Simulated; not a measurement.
# Current across vacuum gaps: Ir(100) / 4.75 Å vacuum / Ir(100) and others, part 2 of 2

The current across several gaps between the same faces, first Ir(100) / 4.75 Å vacuum / Ir(100).

unnamed code; plane-wave DFT, LDA, PAW files; density and current solved under bias between two reservoirs (Landauer), atoms on ideal sites; PAW set soft_1.

So far, I/V at the lowest positive bias, per cell (G₀): step 2 (gap of 4.75 Å) 0.149.

## (3) The sweep at 6.5 Å, gap 6.5 A, plane to plane (continued)

Cell area 7.370 Å². Current through one cell, I against bias:

| bias (V) | current through one cell, I (nA) |
| --- | --- |
| 0.000 | 0 |
| 0.600 | 202 |

I/V at 0.6 V is 0.004346 G0 per cell, against 0.1487 at 4.75 Å.

## (4) Gap of 3.25 Å, plane to plane

The electrodes are moved to 3.25 Å; the physical settings stay.

The cell differs from the one that the last finished run ended in (c 66.573 → 63.323 Å).

input.yaml reads:

```yaml
crystal:
  lattice:
    - [2.7148657757, 0.0, 0.0]
    - [0.0, 2.7148657757, 0.0]
    - [0.0, 0.0, 63.3228]
  atoms:
    - { symbol: Ir, position: [0.0, 0.0, 0.1105447011] }
    - { symbol: Ir, position: [0.5, 0.5, 0.1408607958] }
    - { symbol: Ir, position: [0.0, 0.0, 0.1711768905] }
    - { symbol: Ir, position: [0.5, 0.5, 0.2014929851] }
    - { symbol: Ir, position: [0.0, 0.0, 0.2318090798] }
    - { symbol: Ir, position: [0.5, 0.5, 0.2621251745] }
    - { symbol: Ir, position: [0.0, 0.0, 0.2924412692] }
    - { symbol: Ir, position: [0.5, 0.5, 0.3227573639] }
    - { symbol: Ir, position: [0.0, 0.0, 0.3530734585] }
    - { symbol: Ir, position: [0.5, 0.5, 0.3833895532] }
    - { symbol: Ir, position: [0.0, 0.0, 0.4137056479] }
    - { symbol: Ir, position: [0.5, 0.5, 0.4440217426] }
    - { symbol: Ir, position: [0.0, 0.0, 0.4743378372] }
    - { symbol: Ir, position: [0.0, 0.0, 0.5256621628] }
    - { symbol: Ir, position: [0.5, 0.5, 0.5559782574] }
    - { symbol: Ir, position: [0.0, 0.0, 0.5862943521] }
    - { symbol: Ir, position: [0.5, 0.5, 0.6166104468] }
    - { symbol: Ir, position: [0.0, 0.0, 0.6469265415] }
    - { symbol: Ir, position: [0.5, 0.5, 0.6772426361] }
    - { symbol: Ir, position: [0.0, 0.0, 0.7075587308] }
    - { symbol: Ir, position: [0.5, 0.5, 0.7378748255] }
    - { symbol: Ir, position: [0.0, 0.0, 0.7681909202] }
    - { symbol: Ir, position: [0.5, 0.5, 0.7985070149] }
    - { symbol: Ir, position: [0.0, 0.0, 0.8288231095] }
    - { symbol: Ir, position: [0.5, 0.5, 0.8591392042] }
    - { symbol: Ir, position: [0.0, 0.0, 0.8894552989] }
kpoints:
  mp_grid: { grid: [7, 7, 1] }
hamiltonian:
  xc: lda
  pseudopotentials: { kind: paw, paw: { folder: soft_1 }, xc_functional: pbe }
scf:
  occupations: { method: fermi_dirac, width: 0.1 }
  max_iter: 80
output:
  current_voltage:
    leads: [[5, 7], [18, 20]]
    bias: [0.6]
    kmesh: [20, 20]
    de: 0.036
    electrode_ends: [12, 13]
  write_potential: true
  write_density: true
  volumetric_format: npy
```

The run is started by

```sh
dft run input.yaml --threads 4 --pin off --max-ram 15360MiB --backend cpu --events-out ev --progress --plain --runs-dir out
```

Numbers of over 12 decimals in the logs are rounded to 6 here.

Output:

```text
[...]
Crystal: 26 atoms, lattice volume = 466.720 Å³
Basis set: ecut = 420 eV, 9303 PW (Γ)
Bands: 266, of which v1, the nominal top of the filled ones, is band 221 counted from 1 (220 counted from 0)
Symmetry: 16 space group operations
[...]
k-points: 10 of 49
[...]
k-point 2: bands = [... 217 lower, 18.1359, 18.1509, 18.2105, 18.2243, 18.2544, 18.2792, 18.3273, 18.3288, ... 41 higher]
  k-point 9: bands = [... 217 lower, 19.7371, 19.7459, 19.7460, 19.7597, 19.7597, 19.7635, 19.7647, 19.7975, ... 41 higher]
--- Current–voltage curve ---
[...]
electrodes : end at 30.04 and 33.29 Å
  density    : 293 bands, filled at a thermal energy of 1.000e-1 eV; current at 300 K
[...]
At 0 V the conductance is 5.0915e-5 S, 6.9080e14 S/m².
[key lines of the parts left out:]
SCF converged after 11 iterations
Free energy (F): -303273.532676 eV
Fermi energy:    18.751909 eV
```

Wall time 9 min (4 threads of Arm Neoverse V1, shared host); peak memory 3.9 GiB; 29 min of CPU time.

Numbers from this step:

```yaml
free_energy: -303273.5327 eV
energy_at_zero_smearing: -303273.1549 eV
fermi_energy: 18.75 eV
conductance_at_0_v: 6.91e14 S/m²
conductance_at_0_v_per_cell: 0.6571 G₀
current_at_0p6_v: 2.71e-5 A
voltage_drop_at_0p6_v: 0.4024 V
i_v_at_the_lowest_positive_bias_per_cell: 0.5823 G₀
```

Cell area 7.370 Å². Table of current through one cell, I by bias:

| bias (V) | current through one cell, I (μA) |
| --- | --- |
| 0.000 | 0 |
| 0.600 | 27.1 |

I/V at 0.6 V is 0.5823 G0 per cell, against 0.004346 at 6.5 Å.

By hand for the two widest gaps: β = ln(0.149/0.00435) / (6.5 − 4.75) Å = 2.02 Å⁻¹, and ħ²β²/8m = 0.9525 eV Å² × β² = 3.88 eV.

## (5) All levels side by side

Times are for 4 threads of Arm Neoverse V1, shared host. Results by setting:

| no. | gap (A, plane to plane) | I/V at the lowest positive bias, per cell (G₀) | current at 0.6 V (A) | time | memory (GiB) |
| --- | --- | --- | --- | --- | --- |
| 1 | 3.25 | 0.5823 | 2.71e-5 | 9 min | 3.9 |
| 2 | 4.75 | 0.1487 | 6.91e-6 | 10 min | 4.4 |
| 3 | 6.5 | 0.004346 | 2.02e-7 | 9.6 min | 4.1 |

The runs together. Transmission per spin at 0 V, zone mean against energy, zero at the Fermi level:

| energy (eV) | 3.25 | 4.75 | 6.5 |
| --- | --- | --- | --- |
| -0.288 | 0.578 | 0.216 | 0.00824 |
| -0.252 | 0.589 | 0.220 | 0.00775 |
| -0.216 | 0.575 | 0.217 | 0.00849 |
| -0.180 | 0.600 | 0.195 | 0.0240 |
| -0.144 | 0.646 | 0.195 | 0.00484 |
| -0.108 | 0.659 | 0.198 | 0.00434 |
| -0.072 | 0.651 | 0.212 | 0.00453 |
| -0.036 | 0.652 | 0.204 | 0.00382 |
| 0.000 | 0.664 | 0.193 | 0.00423 |
| 0.036 | 0.670 | 0.180 | 0.00344 |
| 0.072 | 0.664 | 0.175 | 0.00301 |
| 0.108 | 0.685 | 0.181 | 0.00755 |
| 0.144 | 0.703 | 0.175 | 0.00822 |
| 0.180 | 0.711 | 0.178 | 0.00801 |
| 0.216 | 0.745 | 0.162 | 0.00584 |
| 0.252 | 0.769 | 0.176 | 0.00435 |
| 0.288 | 0.801 | 0.163 | 0.0177 |

## (6) Outcome

* I/V at 0.6 V, gap 3.25 Å: 0.5823 G0 per cell
* I/V at 0.6 V, gap 4.75 Å: 0.1487 G0 per cell
* I/V at 0.6 V, gap 6.5 Å: 0.004346 G0 per cell
* decay constant β over all gaps: 1.52 Å⁻¹
* decay constant β between the two widest gaps: 2.02 Å⁻¹
* apparent barrier ħ²β²/8m from the widest gaps: 3.88 eV

Between the two widest gaps the current (at 0.6 V) falls by a factor of 7.5 per ångström (β = 2.0 Å⁻¹), an apparent barrier of 3.9 eV. The gaps are counted from plane to plane of nuclei. Over all gaps β is 1.5 Å⁻¹, lower, since the current saturates towards contact (0.58 G0 per cell at 3.25 Å). An apparent barrier under the work function is expected while the two surface potentials overlap. The conductance at 0 V is 1.3 times I/V at 4.75 Å. At 4.75 Å the 0 V transmission averaged over ±0.3 eV is 0.19; the step from there to 0.15 is the change of the transmission under bias. The decay is taken from the current. At 0.6 V the share of the bias that falls between the cuts in the two leads rises from 67 % at 3.25 Å to 99.5 % at 6.5 Å. On every other k-point the current at 3.25 Å differs by up to 3.8 % (at 0.6 V), a sign, though no proof, that the mesh serves. Spin-orbit coupling is left out, which matters for Ir.

[Logs are printed without paths, hosts, clocks, repeated set-up lines and the standing remarks that a program may print on its own settings, such as how far it seeks lower states.]

[Hosts, paths, dates, database ids (printed as entryN), source tags and the programs' standing remarks are cut or masked in the printed files.]
